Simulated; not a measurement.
## Y2COS MXene bilayer, AA: dipole of the cell against applied field, fitted and tested on a withheld row

System: Y2COS MXene bilayer, AA, 2 S, 4 Y, 2 C and 2 O in the cell. Cell as run: a = 3.485, b = 3.485, c = 30.845 Å, angles 90.0, 90.0, 120.0°, 10 atoms. From the study “Y2COS MXene bilayer (AA) in a perpendicular field”.

Method: plane-wave DFT, RPBE-D3(BJ), built-in PAW; response to a field along the normal, atoms held. There is no gap over 0.03 eV, with or without the field. The main runs have no spin polarisation; a magnetic state could lie lower and would change these results. Spin-orbit coupling is left out. RPBE with D3(BJ) overbinds, and the relaxed cell is some per cent too small.

Computed values, one withheld:

```
applied field (V/Å)  dipole of the cell (e·Å)
              -0.25                         ?
              -0.03                    0.0086
                  0                    0.0336
               0.03                    0.0586
               0.15                    0.1587
               0.25                    0.2421
```

What dipole of the cell should the row at applied field = -0.25 V/Å hold? Fit a suitable law to the other rows.

**Law.** In a weak field the induced dipole is proportional to the field, so the points should lie on a straight line whose intercept is the permanent dipole. In symbols, p = c0 + c1 F, with dipole of the cell in e·Å.

**Fit.** Least squares on 5 rows: the means are 0.08 for F and 0.10032 for the value; the sums about the means are Sxx = 0.0548 and Sxy = 0.045702. So c1 = Sxy/Sxx = 0.833978 and c0 = 0.10032 − c1 × 0.08 = 0.033602.

```
applied field (V/Å)  computed      fit  computed − fit
              -0.03    0.0086  0.00858         0.00002
                  0    0.0336  0.03360         0.00000
               0.03    0.0586  0.05862        -0.00002
               0.15    0.1587  0.15870         0.00000
               0.25    0.2421  0.24210         0.00000
```

The slope, 0.834 e Å²/V, is the response of the cell; times 14.40 eV Å it is a polarisability volume α of 12 Å³. Over the cell's area of 10.52 Å², 4πα/A = 14.3 Å, which in a slab model is d (1 − 1/ε).

**Prediction.** At applied field = -0.25 V/Å the law predicts -0.17489 e·Å. The computed value is -0.1749 e·Å, within one unit of its last digit of the prediction. The row lies beyond the fitted rows, so this is an extrapolation. The miss is of the size of the rounding of the printed values.

Wall times in the study that this comes from, which may hold more runs than are used here (RPBE-D3(BJ), Y2CSO, 10 atoms, k-mesh 18×18×1, cutoff 420 eV), all on 4 threads of Arm Neoverse V2, shared host:

| run | runs | wall time |
| --- | --- | --- |
| SCF, bands and DOS | 2 | 51 to 57 s each |
| SCF and bands | 4 | 45 to 46 s each |

[Logs are printed without paths, hosts, clocks, repeated set-up lines and the standing remarks that a program may print on its own settings, such as how far it seeks lower states.]

[Hosts, paths, dates, database ids (printed as entryN), source tags and the programs' standing remarks are cut or masked in the printed files.]

[Maps of the electrostatic potential energy from the program leave out the sawtooth potential of an applied field or a dipole correction, so their vacuum need not be flat; planar profiles and work functions include it.]
